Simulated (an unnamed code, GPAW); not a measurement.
# Cl/Al(111): work function by functional and basis, part 2 of 3

Aim: the work function of both faces of Cl/Al(111), and its spread over functionals and bases.

GPAW 26.7.0 and the unnamed code; unnamed-code plane waves; slab in vacuum with a dipole correction, relaxation; PAW set soft_1 (the session's first sound run).

So far, upper work function (eV): step 2 (relaxation) 4.51.

## (3) The slab's potential

The work function is the vacuum plateau of the electrostatic potential less the Fermi level; a dipole layer lets the two faces have plateaus of their own.

This step: GPAW, PAW setups; slab in vacuum (GPAW 26.7.0).

Contents of run.py:

```python
import json
import numpy as np
from ase import Atoms
from gpaw import GPAW, PW

slab = Atoms(
    ['Al', 'Al', 'Al', 'Al', 'Al', 'Al', 'Al', 'Al', 'Al', 'Al', 'Al', 'Al', 'Al', 'Al', 'Al', 'Al', 'Cl', 'Cl'],
    positions=[
        [-0.00000, 0.00000, 9.00000],
        [1.43189, 0.82670, 11.33827],
        [2.86378, 1.62989, 13.70724],
        [-0.00000, -0.05136, 16.04367],
        [1.43189, 2.48011, 9.00000],
        [2.86378, 3.30681, 11.33827],
        [4.29567, 4.15883, 13.62917],
        [1.43189, 2.53187, 15.94121],
        [2.86378, 0.00000, 9.00000],
        [4.29567, 0.82670, 11.33827],
        [5.72756, 1.62989, 13.70724],
        [2.86378, -0.05136, 16.04367],
        [4.29567, 2.48011, 9.00000],
        [5.72756, 3.30681, 11.33827],
        [7.15946, 4.15883, 13.62917],
        [4.29567, 2.53187, 15.94121],
        [1.43189, 0.89655, 17.90337],
        [4.29567, 0.89655, 17.90337]],
    cell=[[5.72756, 0.0, 0.0], [2.86378, 4.96022, 0.0], [0.0, 0.0, 26.67278]],
    pbc=[True, True, False])

slab.calc = GPAW(mode=PW(400), xc='PBE', kpts={'size': (7, 7, 1), 'gamma': True},
                 occupations={'name': 'fermi-dirac', 'width': 0.1}, nbands='200%',
                 convergence={'density': 1e-05}, maxiter=200,
                 poissonsolver={'dipolelayer': 'xy'},
                 symmetry={'tolerance': 1e-3}, txt='slab.txt')
result = {}
energy = slab.get_potential_energy()
fermi = slab.calc.get_fermi_level()
v = slab.calc.get_electrostatic_potential().mean((0, 1)) - fermi
n = slab.calc.get_pseudo_density().mean((0, 1))
L = slab.cell[2, 2]
z = np.arange(len(v)) * L / len(v)
low, high = slab.positions[:, 2].min(), slab.positions[:, 2].max()
below, above = np.interp([low - 6.8, high + 6.8], z, v)
slopes = [np.interp(x, z, np.gradient(v, z)) for x in (low - 6.8, high + 6.8)]
eps = np.array([[slab.calc.get_eigenvalues(k, s) for k in range(len(slab.calc.get_ibz_k_points()))]
                for s in range(slab.calc.get_number_of_spins())]) - fermi
top, bottom = eps[eps < 0].max(), eps[eps > 0].min()
dipole = slab.get_dipole_moment()[2]
print(f'energy {energy:.4f} eV, Fermi level {fermi:.4f} eV, dipole {dipole:.5f} e A')
print(f'potential 6.8 A off the faces, from the Fermi level: lower {below:.4f} eV, upper {above:.4f} eV')
print(f'slope of the potential there: lower {slopes[0]:.5f}, upper {slopes[1]:.5f} eV/A')
print(f'nearest levels on the mesh: {top:.4f} and {bottom:.4f} eV')
print('magnetic moment', round(slab.get_magnetic_moment(), 3))
result.update(energy=energy, fermi=fermi, dipole=dipole, below=below, above=above, slopes=slopes, edges=[top, bottom],
              z=z.tolist(), v=v.tolist(), n=n.tolist(), positions=slab.positions.tolist(),
              forces=slab.get_forces(apply_constraint=False).tolist(), moments=slab.get_magnetic_moments().tolist())
json.dump(result, open('result.json', 'w'))
```

Run with:

```bash
$ OMP_NUM_THREADS=1 OPENBLAS_NUM_THREADS=1 python run.py
```

The program printed:

```text
energy -63.1392 eV, Fermi level 0.2880 eV, dipole -0.07467 e A
potential 6.8 A off the faces, from the Fermi level: lower 4.0401 eV, upper 4.5153 eV
slope of the potential there: lower -0.00005, upper 0.00001 eV/A
nearest levels on the mesh: -0.0818 and 0.0005 eV
magnetic moment 0.0
```

Numbers from this step:

* dipole along the normal: -0.07467 e·Å
* levels nearest the Fermi level on the mesh: -0.08175, 5.12e-4 eV from the Fermi level
* upper work function: 4.515 eV
* lower work function: 4.040 eV

Table of electrostatic potential energy of an electron (without an applied field's), less the Fermi level, planar mean by z:

```csv
z (Å),"electrostatic potential energy of an electron (without an applied field's), less the Fermi level, planar mean (eV)"
0.0,4.28
0.5,4.04
1.0,4.04
1.5,4.04
2.0,4.04
2.5,4.04
3.0,4.04
3.5,4.04
4.0,4.04
4.5,4.04
5.0,4.04
5.5,4.03
6.0,4.01
6.5,3.94
7.0,3.69
7.5,2.80
8.0,-0.0340
8.5,-7.63
9.0,-15.7
9.5,-7.71
10.0,-0.978
10.5,-2.26
11.0,-11.3
11.5,-14.6
12.0,-4.70
12.5,-0.555
13.0,-4.61
13.5,-14.5
14.0,-11.4
14.5,-2.44
15.0,-1.13
15.5,-7.95
16.0,-16.0
16.5,-8.22
17.0,-1.56
17.5,-4.18
18.0,-9.61
18.5,0.318
19.0,3.73
19.5,4.36
20.0,4.48
20.5,4.51
21.0,4.51
21.5,4.51
22.0,4.52
22.5,4.52
23.0,4.52
23.5,4.52
24.0,4.52
24.5,4.52
25.0,4.52
25.5,4.52
26.0,4.52
26.5,4.39
```

The pseudo valence density, planar mean oscillates, so the rows of the table below give means over windows of 1 Å about each position, cut where the curve ends. Its maxima inside the range that stand out by 2 % of the span (Å: e/Å³): 8.5: 0.189, 9.6: 0.196, 10.9: 0.199, 11.9: 0.199, 13.2: 0.197, 14.3: 0.198, 15.6: 0.203, 17.7: 0.346, 18.1: 0.328. Its minima: 9.0: 0.145, 10.0: 0.177, 11.3: 0.140, 12.6: 0.179, 13.7: 0.143, 14.7: 0.178, 16.0: 0.147, 17.9: 0.312.

Table of pseudo valence density, planar mean by z; means over each step:

```
z (Å)  pseudo valence density, planar mean (e/Å³)
    4                                      8.4e-6
    5                                      1.1e-4
    6                                     0.00135
    7                                      0.0160
    8                                       0.109
    9                                       0.172
   10                                       0.184
   11                                       0.176
   12                                       0.186
   13                                       0.185
   14                                       0.177
   15                                       0.187
   16                                       0.174
   17                                       0.225
   18                                       0.311
   19                                      0.0749
   20                                     0.00285
   21                                      1.1e-4
   22                                      5.4e-6
```

Force by atom:

```
atom  x (eV/Å)  y (eV/Å)  z (eV/Å)   size
 Al1     0.000     0.018    -0.013  0.022
 Al2     0.000     0.141     0.049  0.150
 Al3     0.000     0.007    -0.005  0.009
 Al4     0.000    -0.013    -0.011  0.017
 Al5     0.000    -0.014    -0.072  0.073
 Al6     0.000    -0.146     0.028  0.149
 Al7     0.000    -0.003    -0.007  0.008
 Al8     0.000    -0.004     0.014  0.014
 Al9     0.000     0.018    -0.013  0.022
Al10     0.000     0.141     0.049  0.150
Al11     0.000     0.007    -0.005  0.009
Al12     0.000    -0.013    -0.011  0.017
Al13     0.000    -0.014    -0.072  0.073
Al14     0.000    -0.146     0.028  0.149
Al15     0.000    -0.003    -0.007  0.008
Al16     0.000    -0.004     0.014  0.014
Cl17     0.000     0.013     0.019  0.023
Cl18     0.000     0.013     0.019  0.023
```

The potential is flat to 4.6e-5 eV/Å where it is read, so the vacuum is wide enough. The geometry is the other program's minimum; here the largest force on a free atom is 0.023 eV/Å.

## (4) Self-consistent run: xc = "RPBE"

The same geometry under RPBE, to see how far the functional moves the levels against the vacuum.

run.py, as its differences from that of step 3:

```diff
@@ -29,3 +29,3 @@
 
-slab.calc = GPAW(mode=PW(400), xc='PBE', kpts={'size': (7, 7, 1), 'gamma': True},
+slab.calc = GPAW(mode=PW(400), xc='RPBE', kpts={'size': (7, 7, 1), 'gamma': True},
                  occupations={'name': 'fermi-dirac', 'width': 0.1}, nbands='200%',
```

The program printed:

```text
energy -58.7467 eV, Fermi level 0.3836 eV, dipole -0.06997 e A
potential 6.8 A off the faces, from the Fermi level: lower 3.9660 eV, upper 4.4114 eV
slope of the potential there: lower -0.00005, upper 0.00001 eV/A
nearest levels on the mesh: -0.0100 and 0.0137 eV
magnetic moment 0.0
```

Numbers from this step:

```
dipole along the normal                    : -0.06997 e·Å
levels nearest the Fermi level on the mesh : -0.01000, 0.01365 eV from the Fermi level
upper work function                        : 4.411 eV
lower work function                        : 3.966 eV
```

The electrostatic potential energy of an electron (without an applied field's), less the Fermi level, planar mean by z:

```csv
z (Å),"electrostatic potential energy of an electron (without an applied field's), less the Fermi level, planar mean (eV)"
0.0,4.19
0.5,3.97
1.0,3.97
1.5,3.97
2.0,3.97
2.5,3.97
3.0,3.97
3.5,3.97
4.0,3.97
4.5,3.97
5.0,3.96
5.5,3.96
6.0,3.94
6.5,3.86
7.0,3.61
7.5,2.73
8.0,-0.106
8.5,-7.73
9.0,-15.8
9.5,-7.82
10.0,-1.06
10.5,-2.35
11.0,-11.4
11.5,-14.8
12.0,-4.80
12.5,-0.634
13.0,-4.71
13.5,-14.6
14.0,-11.6
14.5,-2.53
15.0,-1.22
15.5,-8.06
16.0,-16.2
16.5,-8.35
17.0,-1.67
17.5,-4.29
18.0,-9.72
18.5,0.213
19.0,3.62
19.5,4.25
20.0,4.38
20.5,4.40
21.0,4.41
21.5,4.41
22.0,4.41
22.5,4.41
23.0,4.41
23.5,4.41
24.0,4.41
24.5,4.41
25.0,4.41
25.5,4.41
26.0,4.41
26.5,4.30
```

The pseudo valence density, planar mean oscillates, so the rows of the table below give means over windows of 1 Å about each position, cut where the curve ends. Its maxima inside the range that stand out by 2 % of the span (Å: e/Å³): 8.5: 0.189, 9.6: 0.195, 10.9: 0.199, 11.9: 0.199, 13.2: 0.196, 14.3: 0.197, 15.4: 0.202, 17.7: 0.346, 18.1: 0.327. Its minima: 9.0: 0.145, 10.0: 0.178, 11.3: 0.140, 12.6: 0.180, 13.7: 0.143, 14.7: 0.179, 16.0: 0.147, 17.9: 0.312.

The pseudo valence density, planar mean by z; means over each step:

```csv
z (Å),"pseudo valence density, planar mean (e/Å³)"
4,9.2e-6
5,1.1e-4
6,0.00135
7,0.0159
8,0.110
9,0.171
10,0.184
11,0.176
12,0.186
13,0.185
14,0.177
15,0.188
16,0.173
17,0.225
18,0.311
19,0.0748
20,0.00287
21,1.2e-4
22,6.0e-6
```

Force by atom:

```csv
atom,x (eV/Å),y (eV/Å),z (eV/Å),size
Al1,0.000,0.020,-0.078,0.081
Al2,0.000,0.148,0.053,0.157
Al3,0.000,0.011,-0.018,0.022
Al4,0.000,-0.024,-0.040,0.046
Al5,0.000,-0.016,-0.139,0.140
Al6,0.000,-0.153,0.029,0.156
Al7,0.000,-0.009,0.002,0.009
Al8,0.000,0.003,0.015,0.015
Al9,0.000,0.020,-0.078,0.081
Al10,0.000,0.148,0.053,0.157
Al11,0.000,0.011,-0.018,0.022
Al12,0.000,-0.024,-0.040,0.046
Al13,0.000,-0.016,-0.139,0.140
Al14,0.000,-0.153,0.029,0.156
Al15,0.000,-0.009,0.002,0.009
Al16,0.000,0.003,0.015,0.015
Cl17,0.000,0.019,0.178,0.179
Cl18,0.000,0.019,0.178,0.179
```

The upper face's work function is 4.411 eV, against 4.515 eV in the first plane-wave PBE run at this geometry.

## (5) Self-consistent run: xc = "LDA"

The same geometry under LDA, to see how far the functional moves the levels against the vacuum.

run.py, as its differences from that of step 4:

```diff
@@ -29,3 +29,3 @@
 
-slab.calc = GPAW(mode=PW(400), xc='RPBE', kpts={'size': (7, 7, 1), 'gamma': True},
+slab.calc = GPAW(mode=PW(400), xc='LDA', kpts={'size': (7, 7, 1), 'gamma': True},
                  occupations={'name': 'fermi-dirac', 'width': 0.1}, nbands='200%',
```

The program printed:

```text
energy -70.7627 eV, Fermi level 0.0858 eV, dipole -0.08559 e A
potential 6.8 A off the faces, from the Fermi level: lower 4.2062 eV, upper 4.7510 eV
slope of the potential there: lower -0.00004, upper 0.00001 eV/A
nearest levels on the mesh: -0.0064 and 0.0147 eV
magnetic moment 0.0
```

Numbers from this step:

| Property | Result |
| --- | --- |
| dipole along the normal | -0.08559 e·Å |
| levels nearest the Fermi level on the mesh | -0.006425, 0.01472 eV from the Fermi level |
| upper work function | 4.751 eV |
| lower work function | 4.206 eV |

Table of electrostatic potential energy of an electron (without an applied field's), less the Fermi level, planar mean by z:

z (Å), electrostatic potential energy of an electron (without an applied field's), less the Fermi level, planar mean (eV) and a bar from the least value:
```
      0.0        4.5 ##############################
      0.5        4.2 #############################
      1.0        4.2 #############################
      1.5        4.2 #############################
      2.0        4.2 #############################
      2.5        4.2 #############################
      3.0        4.2 #############################
      3.5        4.2 #############################
      4.0        4.2 #############################
      4.5        4.2 #############################
      5.0        4.2 #############################
      5.5        4.2 #############################
      6.0        4.2 #############################
      6.5        4.1 #############################
      7.0        3.8 #############################
      7.5        2.9 ###########################
      8.0        0.1 #######################
      8.5       -7.4 ############
      9.0      -15.5 
      9.5       -7.5 ############
     10.0       -0.8 ######################
     10.5       -2.1 ####################
     11.0      -11.1 #######
     11.5      -14.4 ##
     12.0       -4.5 ################
     12.5       -0.4 ######################
     13.0       -4.4 #################
     13.5      -14.2 ##
     14.0      -11.2 #######
     14.5       -2.3 ####################
     15.0       -1.0 ######################
     15.5       -7.7 ############
     16.0      -15.8 
     16.5       -8.0 ###########
     17.0       -1.3 #####################
     17.5       -4.0 #################
     18.0       -9.4 #########
     18.5        0.5 ########################
     19.0        4.0 #############################
     19.5        4.6 ##############################
     20.0        4.7 ##############################
     20.5        4.7 ##############################
     21.0        4.7 ##############################
     21.5        4.8 ##############################
     22.0        4.8 ##############################
     22.5        4.8 ##############################
     23.0        4.8 ##############################
     23.5        4.8 ##############################
     24.0        4.8 ##############################
     24.5        4.8 ##############################
     25.0        4.8 ##############################
     25.5        4.8 ##############################
     26.0        4.8 ##############################
     26.5        4.6 ##############################
```

The upper face's work function is 4.751 eV, against 4.515 eV in the first plane-wave PBE run at this geometry.

## (6) Self-consistent run: xc = "vdW-DF2"

The same geometry under vdW-DF2, to see how far the functional moves the levels against the vacuum (the van der Waals functionals take revPBE setups).

run.py, as its differences from that of step 5:

```diff
@@ -29,3 +29,3 @@
 
-slab.calc = GPAW(mode=PW(400), xc='LDA', kpts={'size': (7, 7, 1), 'gamma': True},
+slab.calc = GPAW(mode=PW(400), xc='vdW-DF2', kpts={'size': (7, 7, 1), 'gamma': True},
                  occupations={'name': 'fermi-dirac', 'width': 0.1}, nbands='200%',
```

The program printed:

```text
energy -464.8744 eV, Fermi level 0.1104 eV, dipole -0.11536 e A
potential 6.8 A off the faces, from the Fermi level: lower 4.1973 eV, upper 4.9320 eV
slope of the potential there: lower -0.00056, upper 0.00025 eV/A
nearest levels on the mesh: -0.0850 and 0.0079 eV
magnetic moment 0.0
```

This step gave:

| Property | Result |
| --- | --- |
| dipole along the normal | -0.1154 e·Å |
| levels nearest the Fermi level on the mesh | -0.08500, 0.007937 eV from the Fermi level |
| upper work function | 4.932 eV |
| lower work function | 4.197 eV |

The electrostatic potential energy of an electron (without an applied field's), less the Fermi level, planar mean oscillates, so the rows of the table below give means over windows of 2.35 Å about each position, cut where the curve ends. Its maxima inside the range that stand out by 2 % of the span (Å: eV): 10.1: -0.549, 12.5: -0.583, 14.8: -0.695, 17.2: -1.17. Its minima: 9.0: -15.6, 11.3: -15.9, 13.7: -15.8, 16.0: -16.0, 17.9: -10.3.

Electrostatic potential energy of an electron (without an applied field's), less the Fermi level, planar mean against z; means over each step:

| z (Å) | electrostatic potential energy of an electron (without an applied field's), less the Fermi level, planar mean (eV) |
| --- | --- |
| 1.18 | 4.23 |
| 3.53 | 4.20 |
| 5.88 | 4.10 |
| 8.23 | -4.64 |
| 10.58 | -7.10 |
| 12.93 | -7.14 |
| 15.28 | -7.29 |
| 17.63 | -3.88 |
| 19.98 | 4.71 |
| 22.33 | 4.93 |
| 24.68 | 4.93 |

The upper face's work function is 4.932 eV, against 4.515 eV in the first plane-wave PBE run at this geometry.

## (7) Real-space grid: mode = "fd"

A real-space grid is a second complete basis, so it checks the plane-wave result.

run.py, as its differences from that of step 6:

```diff
@@ -3,3 +3,3 @@
 from ase import Atoms
-from gpaw import GPAW, PW
+from gpaw import GPAW
 
@@ -29,3 +29,3 @@
 
-slab.calc = GPAW(mode=PW(400), xc='vdW-DF2', kpts={'size': (7, 7, 1), 'gamma': True},
+slab.calc = GPAW(mode='fd', h=0.18, xc='PBE', kpts={'size': (7, 7, 1), 'gamma': True},
                  occupations={'name': 'fermi-dirac', 'width': 0.1}, nbands='200%',
```

The program printed:

```text
energy -63.1385 eV, Fermi level -4.2776 eV, dipole -0.07457 e A
potential 6.8 A off the faces, from the Fermi level: lower 4.0401 eV, upper 4.5151 eV
slope of the potential there: lower -0.00001, upper 0.00000 eV/A
nearest levels on the mesh: -0.0818 and 0.0006 eV
magnetic moment 0.0
```

This step gave:

| Item | Value |
| --- | --- |
| dipole along the normal | -0.07457 e·Å |
| levels nearest the Fermi level on the mesh | -0.08180, 6.37e-4 eV from the Fermi level |
| upper work function | 4.515 eV |
| lower work function | 4.040 eV |

The electrostatic potential energy of an electron (without an applied field's), less the Fermi level, planar mean oscillates, so the rows of the table below give means over windows of 2.34 Å about each position, cut where the curve ends. Its maxima inside the range that stand out by 2 % of the span (Å: eV): 10.2: -0.475, 12.5: -0.539, 14.9: -0.657, 17.1: -1.14. Its minima: 9.0: -15.8, 11.4: -16.0, 13.7: -15.8, 16.0: -16.0, 17.9: -10.4.

The electrostatic potential energy of an electron (without an applied field's), less the Fermi level, planar mean by z; means over each step:

```csv
z (Å),"electrostatic potential energy of an electron (without an applied field's), less the Fermi level, planar mean (eV)"
1.17,4.04
3.51,4.04
5.85,3.98
8.19,-4.51
10.53,-7.10
12.87,-7.14
15.21,-7.28
17.55,-4.39
19.89,4.25
22.23,4.51
24.57,4.52
```

The upper face's work function is 4.515 eV, against 4.515 eV in the first plane-wave PBE run at this geometry.

## (8) All levels side by side

The runs compared:

| no. | run | upper work function (eV) | lower work function (eV) |
| --- | --- | --- | --- |
| 1 | pw | 4.515 | 4.040 |
| 2 | RPBE | 4.411 | 3.966 |
| 3 | LDA | 4.751 | 4.206 |
| 4 | vdW DF2 | 4.932 | 4.197 |
| 5 | fd | 4.515 | 4.040 |

(Part 2 of 3 ends here.)

[Logs are printed without paths, hosts, clocks, repeated set-up lines and the standing remarks that a program may print on its own settings, such as how far it seeks lower states.]

[Hosts, paths, dates, database ids (printed as entryN), source tags and the programs' standing remarks are cut or masked in the printed files.]
